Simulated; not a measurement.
# Simulated STM of Co(0001)-(2x1)-Sn surface alloy, part 2 of 4

What would an STM show on Co(0001)-(2x1)-Sn surface alloy at several biases?

Plane-wave DFT, PBE, built-in PAW (the session's first sound run).

So far, work function, upper face (eV): step 2 (relaxing the slab) 3.84.

### 3. Images and spectra

This step: plane-wave DFT, PBE, built-in PAW; Tersoff-Hamann images.

In the Tersoff-Hamann model the current follows the density of the states between the Fermi level and the bias, at the tip's place. That density is a faint tail, so the mesh is dense, empty bands are added and converged tightly, and narrow windows give the spectrum.

The input, input.yaml:

```yaml
crystal:
  lattice:
    - [5.02, 0.0, 0.0]
    - [1.255, 2.1737237635, 0.0]
    - [0.0, 0.0, 23.61483]
  atoms:
    - { symbol: Co, position: [0.33333333, 0.66666667, 0.3599433068], spin: 1.7 }
    - { symbol: Co, position: [0.83333333, 0.66666667, 0.3599433068], spin: 1.7 }
    - { symbol: Co, position: [0.0, 0.0, 0.4461438003], spin: 1.7 }
    - { symbol: Co, position: [0.5, 0.0, 0.4461438003], spin: 1.7 }
    - { symbol: Co, position: [0.3396841162, 0.6601426391, 0.5309485793], spin: 1.7 }
    - { symbol: Co, position: [0.8306851767, 0.6691580267, 0.5309657752], spin: 1.7 }
    - { symbol: Co, position: [0.0020839737, -0.0021973818, 0.613540707], spin: 1.7 }
    - { symbol: Sn, position: [0.5006224244, -0.0007903907, 0.6426037806] }
magnetization:
  spin_polarized: true
kpoints:
  mp_grid: { grid: [18, 30, 1] }
hamiltonian:
  xc: pbe
scf:
  occupations: { method: fermi_dirac, width: 0.05 }
  convergence: { dr2_threshold: 1.0e-09 }
  n_extra_bands: 18
efield:
  axis: 3
  dipole_correction: true
  ramp_position: 0.97
  ramp_width: 0.06
output:
  band_densities:
    - { e_range: [-0.2, 0] }
    - { e_range: [-0.7, 0] }
    - { e_range: [-1.5, 0] }
    - { e_range: [0, 0.2] }
    - { e_range: [0, 0.7] }
    - { e_range: [0, 1.5] }
    - { e_range: [-2.0, -1.8] }
    - { e_range: [-1.8, -1.6] }
    - { e_range: [-1.6, -1.4] }
    - { e_range: [-1.4, -1.2] }
    - { e_range: [-1.2, -1.0] }
    - { e_range: [-1.0, -0.8] }
    - { e_range: [-0.8, -0.6] }
    - { e_range: [-0.6, -0.4] }
    - { e_range: [-0.4, -0.2] }
    - { e_range: [0.2, 0.4] }
    - { e_range: [0.4, 0.6] }
    - { e_range: [0.6, 0.8] }
    - { e_range: [0.8, 1.0] }
    - { e_range: [1.0, 1.2] }
    - { e_range: [1.2, 1.4] }
    - { e_range: [1.4, 1.6] }
    - { e_range: [1.6, 1.8] }
    - { e_range: [1.8, 2.0] }
  band_residual_tolerance: 0.0001
  dos: { projected: true, e_range: [-5, 4] }
  write_potential: true
  write_density: true
  volumetric_format: npy
```

Launch:

```
$ dft run input.yaml --threads 4 --pin off --max-ram 12288MiB --backend cpu --events-out ev --progress --plain --runs-dir out
```

Numbers of over 12 decimals in the logs are rounded to 6 here.

Log:

```text
Warning: the band count 85 (scf.n_extra_bands) hosts the net moment |M| = 11.9000 μB (N_el = 133) but caps the reachable moment at 2·n_bands − N_el = 37.0000 μB, below the 87 bands that the automatic rule leaves for it — a moment growing past the seed, or the majority channel's smearing tail, pins there with fewer empty majority states than that count leaves; raise or omit scf.n_extra_bands unless the cap is intended
[...]
Crystal: 8 atoms, lattice volume = 257.687 Å³
Basis set: ecut = 420 eV, 5049 PW (Γ)
Bands: 85, of which v1, the nominal top of the filled ones, is band 67 counted from 1 (66 counted from 0)
Symmetry: 1 space group operations
k-points: 272 of 540 (time reversal used)
[...]
Starting moments: Σ|m| = 11.9 μB on 7 of 8 sites
[...]
SCF iter   1: F=—  HF=-41900.383478 eV  |F-HF|=—  |Δ(HF+E_count)|=         —  Δρ=4.50e-2 (↑1.56e-2 ↓4.50e-2)  dr2=1.61e1  dr2_m=1.55e0  M=11.938 μB ∫|m|=12.448 μB  β_m=1.00  ethr=3.10e-3  p=-0.000 e·Å  D=-2.55e-6 V/Å  ΔV_dip=0.00 eV  dr2_dipole=1.69e0  V_vac-E_F(+/−)=7.20/7.20 eV  ⟨swp⟩=10.7  Hψ=246394  notcnv=0  defer=769
[...]
SCF iter  23: F=-41904.258724 eV  HF=-41904.258724 eV  |F-HF|=3.42e-10  |Δ(HF+E_count)|=  5.82e-11  Δρ=2.20e-7 (↑5.66e-8 ↓2.20e-7)  dr2=2.24e-10  dr2_m=1.66e-11  M=11.266 μB ∫|m|=12.409 μB  ethr=1.00e-12  p=0.070 e·Å  D=4.92e-2 V/Å  ΔV_dip=-1.16 eV  dr2_dipole=1.16e-11  V_vac-E_F(+/−)=3.84/5.00 eV  ⟨swp⟩=2.6  Hψ=109944  notcnv=0
SCF 1 converged in 23 iterations: F = -41904.258724 eV  dr2 = 2.24e-10
[...]
NSCF: frozen V_eff on 5 k-points
efield: sawtooth ramp at fractional position 0.9700 (kept from the solve that this one continues, or follows in the run), width 0.0600; the density the first Hamiltonian is built on has a dipole p = 0.070 e·Å; the dipole correction subtracts the counter field D = 4.92e-2 V/Å, which shifts the + side's vacuum level by -1.16 eV against the − side's; the planar-averaged density in the ramp window peaks in size at 1.2e-5 e/Å³
SCF converged after 23 iterations
an eigenvalue changed by more than its tolerance at an iteration that met the thresholds in force, so the SCF went on 2 times, its first undamped step at iteration 19: the last check found none over its tolerance
Magnetization: 11.2660 μB (72.1330 up, 60.8670 down)
Absolute magnetization: 12.4139 μB (∫|ρ↑−ρ↓|, with the PAW one-centre terms)
[...]
Per-site moments (μB) at R_I (Å): [(1.818569, 1.030734), (1.822992, 1.030734), (1.747875, 1.021144), (1.716980, 1.016317), (1.690797, 1.006888), (1.730676, 1.004712), (1.193071, 1.004712), (-0.010108, 1.035375)]
Free energy (F): -41904.258724 eV
[...]
Internal energy: -41904.178458 eV  (E = F + TS)
E sigma→0 (E₀):  -41904.218591 eV
Entropy (-TS):   -0.080266 eV (-10.033 meV/atom)
Fermi energy:    4.033100 eV
Dipole field:    D = 0.049175 V/Å  (p = 0.070029 e·Å, saw-weighted, corrected)
Work function:   Φ+ = 3.8392 eV   Φ− = 5.0005 eV
[...]
--- Band table (eV; the first three rows and the last of 544) ---
  k-point 0 ↑: bands = [... 63 lower, 2.7981, 2.8291, 2.9050, 3.0150, 3.0873, 3.2605, 3.3325, 3.3744, ... 14 higher]
  k-point 1 ↑: bands = [... 63 lower, 2.7828, 2.8197, 2.8618, 2.9946, 3.0628, 3.2337, 3.2684, 3.3216, ... 14 higher]
  k-point 2 ↑: bands = [... 63 lower, 2.7327, 2.7599, 2.8396, 2.9902, 3.0423, 3.0844, 3.1593, 3.2965, ... 14 higher]
  k-point 271 ↓: bands = [... 63 lower, 4.5936, 4.8118, 4.8893, 5.0679, 5.1337, 5.2178, 5.2372, 6.4728, ... 14 higher]
--- Band densities, each state counted as filled ---
  window                                       electrons  max residual (eV)  cut levels
  e_range: [-0.2, 0]                 0.351852 + 1.705556             3.4e-6           0
  e_range: [-0.7, 0]                 1.896296 + 5.416667             3.4e-6           0
  e_range: [-1.5, 0]               10.431481 + 12.551852             3.4e-6           0
  e_range: [0, 0.2]                  0.268519 + 1.624074             1.1e-5           0
  e_range: [0, 0.7]                  0.924074 + 5.122222             5.0e-5           0
  e_range: [0, 1.5]                 1.968519 + 11.637037             5.0e-5           0
  e_range: [-2, -1.8]                1.792593 + 1.170370             2.9e-6           0
  e_range: [-1.8, -1.6]              1.862963 + 0.650000             2.9e-6           0
  e_range: [-1.6, -1.4]              1.724074 + 1.275926             3.2e-6           0
  e_range: [-1.4, -1.2]              2.562963 + 1.633333             3.2e-6           0
  e_range: [-1.2, -1]                1.764815 + 1.744444             3.1e-6           0
  e_range: [-1, -0.8]                2.212963 + 2.311111             3.0e-6           0
  e_range: [-0.8, -0.6]              1.644444 + 1.642593             3.2e-6           0
  e_range: [-0.6, -0.4]              0.483333 + 1.509259             3.2e-6           0
  e_range: [-0.4, -0.2]              0.442593 + 1.357407             3.2e-6           0
  e_range: [0.2, 0.4]                0.211111 + 1.355556             1.1e-5           0
  e_range: [0.4, 0.6]                0.300000 + 1.194444             4.6e-5           0
  e_range: [0.6, 0.8]                0.287037 + 1.759259             5.0e-5           0
  e_range: [0.8, 1]                  0.253704 + 2.190741             4.9e-5           0
  e_range: [1, 1.2]                  0.311111 + 2.403704             4.9e-5           0
  e_range: [1.2, 1.4]                0.192593 + 0.872222             4.9e-5           0
  e_range: [1.4, 1.6]                0.246296 + 0.403704             4.4e-5           0
  e_range: [1.6, 1.8]                0.255556 + 0.374074             4.6e-5           0
  e_range: [1.8, 2]                  0.220370 + 0.451852             4.2e-5           0
```

The job ended after 18 min (4 threads of Arm Neoverse V1, shared host; peak memory 9.7 GiB; 71 min of CPU time).

Numbers from this step:

```
energy at zero smearing        : -41904.2186 eV
total moment                   : 11.27 μB
site moments                   : 1.819, 1.823, 1.748, 1.717, 1.691, 1.731, 1.193, -0.01011 μB
work function, upper face      : 3.839 eV
work function, lower face      : 5.000 eV
dipole along the normal        : 0.07003 e·Å
decay constant at -0.2 V       : 1.146 Å⁻¹
decay constant at -0.7 V       : 1.163 Å⁻¹
decay constant at -1.5 V       : 1.189 Å⁻¹
decay constant at +0.2 V       : 1.138 Å⁻¹
decay constant at +0.7 V       : 1.117 Å⁻¹
decay constant at +1.5 V       : 1.027 Å⁻¹
step between the vacuum levels : -1.161 eV
```

Tip height over the top atom over a1 and a2. Constant current at the density 7.780e-04 e/Å^3, sample bias +1.5 V.

Values in Å, 12 rows by 16 columns, each cell a mean:
```
2.44 2.50 2.63 2.80 2.96 3.09 3.19 3.25 3.27 3.26 3.21 3.12 2.99 2.82 2.64 2.50
2.45 2.50 2.63 2.79 2.94 3.07 3.17 3.23 3.26 3.25 3.21 3.12 3.00 2.84 2.66 2.51
2.45 2.51 2.64 2.79 2.93 3.05 3.15 3.21 3.24 3.24 3.20 3.12 3.01 2.86 2.68 2.52
2.46 2.52 2.65 2.80 2.93 3.05 3.13 3.19 3.22 3.22 3.19 3.11 3.01 2.86 2.69 2.52
2.46 2.53 2.67 2.82 2.95 3.06 3.13 3.18 3.20 3.20 3.16 3.09 2.99 2.85 2.69 2.53
2.46 2.54 2.69 2.84 2.97 3.07 3.14 3.18 3.20 3.18 3.14 3.07 2.97 2.84 2.68 2.53
2.46 2.54 2.70 2.86 3.00 3.10 3.16 3.20 3.20 3.18 3.13 3.05 2.95 2.82 2.67 2.52
2.46 2.54 2.70 2.87 3.01 3.11 3.18 3.21 3.21 3.18 3.12 3.04 2.93 2.80 2.65 2.51
2.45 2.53 2.70 2.87 3.02 3.13 3.20 3.24 3.24 3.20 3.14 3.04 2.92 2.78 2.63 2.50
2.45 2.52 2.68 2.86 3.02 3.13 3.21 3.25 3.25 3.22 3.15 3.05 2.92 2.77 2.62 2.50
2.45 2.51 2.66 2.84 3.00 3.13 3.21 3.26 3.27 3.24 3.18 3.08 2.94 2.78 2.62 2.49
2.44 2.50 2.65 2.82 2.98 3.11 3.21 3.26 3.28 3.25 3.19 3.10 2.96 2.80 2.62 2.49
```
Columns: a1 from 0 to 0.944; rows upwards: a2 from 0 to 0.944.

Tip height over the top atom over a1 and a2. Constant current at the density 1.285e-05 e/Å^3, sample bias +1.5 V.

Ten even steps from '_' (4.78 Å) to '@' (5.14 Å):
```
____..--++**%%@@@@@@@@@@%%##++--..__
____..--++**%%@@@@@@@@@@%%##++--..__
____..--++**%%@@@@@@@@@@%%##++--..__
____..--==**##%%@@@@@@@@%%##++--..__
____..--++**##%%@@@@@@@@%%##++--::__
____..--++**##%%@@@@@@@@%%##++--::__
____..--++**##%%@@@@@@@@%%##++--::__
____..--++**##%%@@@@@@@@%%**++--::__
____..--++**%%%%@@@@@@@@%%**++--::__
____..--++**%%%%@@@@@@@@%%**++--..__
____..--++**%%@@@@@@@@@@%%**++--..__
____..--++**%%@@@@@@@@@@%%**++--..__
____..--++**%%@@@@@@@@@@%%**++--..__
____..--++**%%@@@@@@@@@@%%**++--..__
____..--++**%%@@@@@@@@@@%%**++--..__
____..--++**%%@@@@@@@@@@%%**++--..__
____..--++**%%@@@@@@@@@@%%**++--..__
____..--++**%%@@@@@@@@@@%%**++--..__
```
Columns: a1 from 0 to 0.944; rows upwards: a2 from 0 to 0.944.

Tip height over the top atom over a1 and a2. Constant current at the density 8.382e-05 e/Å^3, sample bias -0.2 V, tip polarisation 0.4 along the up spin.

Ten even steps from '_' (2.62 Å) to '@' (3.20 Å):
```
__..::--++**%%@@@@@@@@@@%%##++--::..
__..::--++**%%@@@@@@@@@@%%##++--::..
__..::--++**%%@@@@@@@@@@%%##++--::__
__..::--++**%%@@@@@@@@@@%%##++--..__
____::--++**%%@@@@@@@@@@%%##++--..__
____::--++**%%@@@@@@@@@@%%##++--..__
____::--++**%%@@@@@@@@@@%%##++--..__
____..--++**%%@@@@@@@@@@%%**++--..__
____..--++**%%@@@@@@@@@@%%**++--..__
____..--++**%%@@@@@@@@@@%%**++--..__
____..--++**%%@@@@@@@@@@%%**++--::__
____..--++**%%@@@@@@@@@@%%**++--::__
____..--++##%%@@@@@@@@@@%%**++--::__
____..--++##%%@@@@@@@@@@%%**++--::..
____::--++##%%@@@@@@@@@@%%**++--::..
__..::--++##%%@@@@@@@@@@%%**++--::..
__..::--++**%%@@@@@@@@@@%%**++--::..
__..::--++**%%@@@@@@@@@@%%##++--::..
```
Columns: a1 from 0 to 0.944; rows upwards: a2 from 0 to 0.944.

Tip height over the top atom over a1 and a2. Constant current at the density 8.483e-07 e/Å^3, sample bias -0.2 V, tip polarisation 0.4 along the up spin.

Values in Å, 12 rows by 16 columns, each cell a mean:
```
4.84 4.86 4.90 4.95 5.00 5.05 5.08 5.11 5.11 5.10 5.08 5.04 4.99 4.94 4.89 4.85
4.84 4.86 4.90 4.95 5.00 5.05 5.08 5.11 5.11 5.10 5.08 5.04 4.99 4.94 4.89 4.85
4.84 4.86 4.90 4.95 5.00 5.05 5.08 5.11 5.11 5.10 5.08 5.04 4.99 4.94 4.89 4.85
4.83 4.85 4.90 4.95 5.00 5.05 5.08 5.11 5.11 5.10 5.08 5.04 4.99 4.94 4.89 4.85
4.83 4.85 4.90 4.95 5.00 5.05 5.08 5.11 5.11 5.10 5.08 5.04 4.99 4.94 4.89 4.85
4.83 4.85 4.89 4.95 5.00 5.05 5.08 5.11 5.11 5.10 5.08 5.04 4.99 4.94 4.89 4.85
4.83 4.85 4.89 4.95 5.00 5.05 5.08 5.11 5.11 5.10 5.08 5.04 4.99 4.94 4.89 4.85
4.83 4.85 4.89 4.95 5.00 5.05 5.08 5.11 5.11 5.10 5.08 5.04 5.00 4.94 4.89 4.85
4.84 4.85 4.89 4.95 5.00 5.05 5.08 5.10 5.11 5.10 5.08 5.04 5.00 4.94 4.89 4.85
4.84 4.85 4.89 4.95 5.00 5.05 5.08 5.10 5.11 5.10 5.08 5.04 5.00 4.94 4.89 4.85
4.84 4.86 4.90 4.95 5.00 5.05 5.08 5.10 5.11 5.10 5.08 5.04 5.00 4.94 4.89 4.85
4.84 4.86 4.90 4.95 5.00 5.05 5.08 5.10 5.11 5.10 5.08 5.04 4.99 4.94 4.89 4.85
```
Columns: a1 from 0 to 0.944; rows upwards: a2 from 0 to 0.944.

Density over a1 and a2. Constant height 5 Å over the top atom, sample bias +0.2 V.

Ten even steps from '0' (5.02 × 1e-7 e/Å³) to '9' (9.21 × 1e-7 e/Å³):
```
001235789998764210
001235789998764210
001235789998764210
001235789998764210
001235789998764210
001235789998764210
001235789998764210
000235789998764210
000235789998764210
000235789998764210
000235789998764210
000235789998764210
000235789998764210
000235789998764210
001235789998764210
001235789998764210
001235789998764210
001235789998764210
```
Columns: a1 from 0 to 0.944; rows upwards: a2 from 0 to 0.944.

The local density of states 4 A over the top atom by energy, zero at the Fermi level; values in e/(Å³ eV):

| energy (eV) | mean over the cell | over Sn (atom 8) | over Co (atom 7) |
| --- | --- | --- | --- |
| -1.90 | 7.0e-6 | 7.8e-6 | 6.2e-6 |
| -1.70 | 7.3e-6 | 7.4e-6 | 7.2e-6 |
| -1.50 | 1.5e-5 | 1.7e-5 | 1.4e-5 |
| -1.30 | 1.7e-5 | 1.9e-5 | 1.5e-5 |
| -1.10 | 7.6e-6 | 8.1e-6 | 7.3e-6 |
| -0.90 | 1.4e-5 | 1.9e-5 | 9.4e-6 |
| -0.70 | 2.1e-5 | 2.9e-5 | 1.4e-5 |
| -0.50 | 2.6e-5 | 3.7e-5 | 1.6e-5 |
| -0.30 | 3.5e-5 | 5.1e-5 | 2.0e-5 |
| -0.10 | 4.3e-5 | 5.8e-5 | 3.0e-5 |
| 0.10 | 3.5e-5 | 5.0e-5 | 2.2e-5 |
| 0.30 | 4.6e-5 | 7.7e-5 | 1.8e-5 |
| 0.50 | 4.2e-5 | 6.7e-5 | 2.1e-5 |
| 0.70 | 5.0e-5 | 8.0e-5 | 2.4e-5 |
| 0.90 | 8.4e-5 | 1.4e-4 | 3.9e-5 |
| 1.10 | 9.9e-5 | 1.5e-4 | 5.7e-5 |
| 1.30 | 7.9e-5 | 1.2e-4 | 4.4e-5 |
| 1.50 | 1.0e-4 | 1.5e-4 | 6.5e-5 |
| 1.70 | 1.1e-4 | 1.5e-4 | 7.1e-5 |
| 1.90 | 1.5e-4 | 2.1e-4 | 9.8e-5 |

The spin polarisation of the vacuum states at 4 A by energy, zero at the Fermi level:

| energy (eV) | mean over the cell | over Sn (atom 8) | over Co (atom 7) |
| --- | --- | --- | --- |
| -1.90 | -0.249 | -0.245 | -0.233 |
| -1.70 | 0.591 | 0.635 | 0.557 |
| -1.50 | 0.394 | 0.368 | 0.423 |
| -1.30 | -0.0518 | -0.0925 | -0.00502 |
| -1.10 | -0.128 | -0.156 | -0.119 |
| -0.90 | 0.0185 | 0.175 | -0.277 |
| -0.70 | 0.250 | 0.438 | -0.113 |
| -0.50 | 0.363 | 0.535 | -0.00960 |
| -0.30 | 0.329 | 0.509 | -0.114 |
| -0.10 | 0.00595 | 0.183 | -0.326 |
| 0.10 | 0.0941 | 0.174 | -0.0760 |
| 0.30 | -0.248 | -0.317 | 0.0180 |
| 0.50 | 0.231 | 0.189 | 0.381 |
| 0.70 | 0.204 | 0.0848 | 0.559 |
| 0.90 | -0.152 | -0.200 | -0.0515 |
| 1.10 | -0.132 | -0.143 | -0.0981 |
| 1.30 | -0.251 | -0.222 | -0.297 |
| 1.50 | -0.0772 | -0.0650 | -0.0697 |
| 1.70 | -0.269 | -0.241 | -0.307 |
| 1.90 | -0.225 | -0.276 | -0.129 |

States from -1.5 to 0 eV. Table of planar mean of the window's density by height over the top atom:

| height over the top atom (Å) | planar mean of the window's density (e/Å³) |
| --- | --- |
| 1.50 | 0.00927 |
| 1.75 | 0.00572 |
| 2.00 | 0.00340 |
| 2.25 | 0.00197 |
| 2.50 | 0.00113 |
| 2.75 | 6.4e-4 |
| 3.00 | 3.6e-4 |
| 3.25 | 2.0e-4 |
| 3.50 | 1.1e-4 |
| 3.75 | 6.2e-5 |
| 4.00 | 3.4e-5 |
| 4.25 | 1.9e-5 |
| 4.50 | 1.0e-5 |
| 4.75 | 5.7e-6 |
| 5.00 | 3.1e-6 |
| 5.25 | 1.7e-6 |
| 5.50 | 9.3e-7 |
| 5.75 | 5.1e-7 |
| 6.00 | 2.8e-7 |
| 6.25 | 1.5e-7 |
| 6.50 | 8.5e-8 |
| 6.75 | 4.7e-8 |

Projected DOS per atom over height of the atomic layer and energy from the Fermi level. Layers: Co2 Co2 Co2 Co Sn from below.

Ten even steps from '_' (0.12 states/eV) to '@' (3.10 states/eV), each cell a mean:
```
__________
________..
________..
________..
________..
________..
::::::....
++**++::..
------::__
==::==++__
------++__
%%%%####__
@@%%##%%__
##++++%%__
**++**##__
%%##**##..
**++**==..
--==++++::
======::..
::----::..
::--::__..
..::::____
```
Columns: height of the atomic layer (Å) from 8.5 to 15.2 (not evenly spaced); rows upwards: energy from the Fermi level (eV) from -4.97 to 3.92.

Spin density in the ca plane at fractional y = 0.000, with atoms of Co and Sn within 0.2 Å of it.

Ten even steps from '0' (0.0 e/Å³) to '9' (5.4 e/Å³), each cell a mean:
```
00000000015200000000131000000000000000000000
00000000000000000000000000000000000000000000
00000000000000000000000000000000000000000000
00000000000000000000000000000000000000000000
00000000000000000000000000000000000000000000
00000000015200000000000000000000000000000000
00000000029500000000000000000000000000000000
00000000001100000000000000000000000000000000
00000000000000000000000000000000000000000000
00000000000000000000000000000000000000000000
00000000000000000000000000000000000000000000
00000000001100000000010000000000000000000000
00000000029500000000362000000000000000000000
```
Columns run along c (16.0 Å, from fractional 0.29 to 0.97 of the cell), rows up along a (5.0 Å). Atoms in or near the plane, at fractional coordinates: Co at (0.45, 0.00), Co at (0.45, 0.50), Co at (0.61, 0.00), Sn at (0.64, 0.50).

Band density in the ca plane at fractional y = 0.000, with atoms of Co and Sn within 0.2 Å of it.

Ten steps, logarithmic in the rise over the least value, from '0' (0.0 Å⁻³) to '9' (1.2 Å⁻³), each cell a mean:
```
00000000136510000002686310000000000000000000
00011110012200011001343100000000000000000000
00011110001000111100111000000000000000000000
00111110001000121100000000000000000000000000
00011110012200011100000000000000000000000000
00000000146510000000000000000000000000000000
00000000147620000000000100000000000000000000
00000000124310001100000000000000000000000000
00011110011100111110000000000000000000000000
00112110000000122100111000000000000000000000
00011110011100111101232100000000000000000000
00000000124310000002564210000000000000000000
00000000157620000003897310000000000000000000
```
Columns run along c (16.0 Å, from fractional 0.29 to 0.97 of the cell), rows up along a (5.0 Å). Atoms in or near the plane, at fractional coordinates: Co at (0.45, 0.00), Co at (0.45, 0.50), Co at (0.61, 0.00), Sn at (0.64, 0.50).

Band density in the ca plane at fractional y = 0.000, with atoms of Co and Sn within 0.2 Å of it.

Ten steps, logarithmic in the rise over the least value, from '0' (0.0 Å⁻³) to '9' (3.6 Å⁻³), each cell a mean:
```
00000000147620000002686310000000000000000000
00011110123210111001343100000000000000000000
00112210001100122100111000000000000000000000
00112210001100122100000000000000000000000000
00111110123310111100000000000000000000000000
00011000157620000000000000000000000000000000
00010000268720000000000100000000000000000000
00011100145420011100000000000000000000000000
00112210012110122100000000000000000000000000
00122210000000122100011000000000000000000000
00112210011100111101232100000000000000000000
00011100135410000002565210000000000000000000
00000000258720000003897310000000000000000000
```
Columns run along c (16.0 Å, from fractional 0.29 to 0.97 of the cell), rows up along a (5.0 Å). Atoms in or near the plane, at fractional coordinates: Co at (0.45, 0.00), Co at (0.45, 0.50), Co at (0.61, 0.00), Sn at (0.64, 0.50).

By hand: a state at energy E under a flat barrier decays with κ = 0.512 √(barrier in eV) Å⁻¹. For the window at +0.2 V the mean barrier is 3.84 − (+0.10) = 3.74 eV, so κ = 0.99 Å⁻¹ for states at the zone centre; the fit gives 1.14 Å⁻¹. It is larger, as for states with momentum along the surface, which decay faster.

Over the biases and setpoints the corrugation runs from 0.21 to 0.84 Å.

[end of part 2 of 4]

[Logs are printed without paths, hosts, clocks, repeated set-up lines and the standing remarks that a program may print on its own settings, such as how far it seeks lower states.]

[Hosts, paths, dates, database ids (printed as entryN), source tags and the programs' standing remarks are cut or masked in the printed files.]
